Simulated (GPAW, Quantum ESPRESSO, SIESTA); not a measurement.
# diamond Si: electronic free energy of the static lattice less the lowest against volume, fitted and tested on a withheld row

System: diamond Si, 2 Si in the cell, space group Fd-3m.

Method: Kohn-Sham DFT, PBE, GBRV 1.5 ultrasoft pseudopotentials, plane waves (Quantum ESPRESSO 7.5). Settings shared by all rows: setting pp gbrv-pbe-1.5, setting xc PBE, setting ecut 45, setting ecutrho 270, setting stress on, setting alpha 0.7, setting mix plain, setting width 0.01, setting sym 1, setting ε 1.00e-8, setting k (7, 7, 7), 7×7×7 k-mesh.

Each row is one run; the cell is scaled evenly and the fractional positions agree within 0.0002.

The table, with one value held back (times on 2 MPI ranks of Arm Neoverse V2, shared host):

| volume (Å³/atom) | electronic free energy of the static lattice less the lowest (meV/atom) | time |
| --- | --- | --- |
| 18.822 | 40.94 | 2.3 s |
| 19.231 | 21.99 | 2.3 s |
| 19.64 | 9.26 | 2.1 s |
| 20.049 | 2.12 | 2.2 s |
| 20.458 | 0.00 | 2.2 s |
| 20.868 | 2.41 | 2.2 s |
| 21.277 | 8.89 | 2.2 s |
| 21.686 | 19.01 | 2.2 s |
| 22.095 | ? | 2.9 s |

**Question.** Fit the rows given and predict the electronic free energy of the static lattice less the lowest at volume = 22.095 Å³/atom.

**Law.** Energy against volume follows the Birch–Murnaghan form, which is a polynomial in the Eulerian strain: third order, a cubic in t = (V/20.458)^(−2/3) − 1. In symbols, E = c0 + c1 t + c2 t² + c3 t³, with electronic free energy of the static lattice less the lowest in meV/atom.

**Fit.** Least squares on 8 rows gives c0 = 0.0019896, c1 = -16.564, c2 = 12721.9 and c3 = 1884.51.

| volume (Å³/atom) | t | computed | fit | computed − fit |
| --- | --- | --- | --- | --- |
| 18.822 | 0.057138 | 40.94 | 40.941 | -0.001 |
| 19.231 | 0.042096 | 21.99 | 21.989 | 0.001 |
| 19.64 | 0.027577 | 9.26 | 9.260 | 0.000 |
| 20.049 | 0.013554 | 2.12 | 2.119 | 0.001 |
| 20.458 | 0 | 0.00 | 0.002 | -0.002 |
| 20.868 | -0.013141 | 2.41 | 2.412 | -0.002 |
| 21.277 | -0.025829 | 8.89 | 8.885 | 0.005 |
| 21.686 | -0.038116 | 19.01 | 19.012 | -0.002 |

The slope vanishes at t = 6.51e-4, so the minimum lies at V = 20.458 × (1 + t)^(−3/2) = 20.44 Å³/atom. There B = V d²E/dV² = (4/9)(1 + t)² (d²E/dt²) / V = 88.8 GPa.

**Prediction.** At volume = 22.095 Å³/atom, t = -0.050024, so the law predicts 32.430 meV/atom. The computed value is 32.44 meV/atom, 0.010 above the prediction. The row lies beyond the fitted rows, so this is an extrapolation. The miss is 4.4 times the rms residual of the fit, 0.002.

[Hosts, paths, dates, database ids (printed as entryN), source tags and the programs' standing remarks are cut or masked in the printed files.]
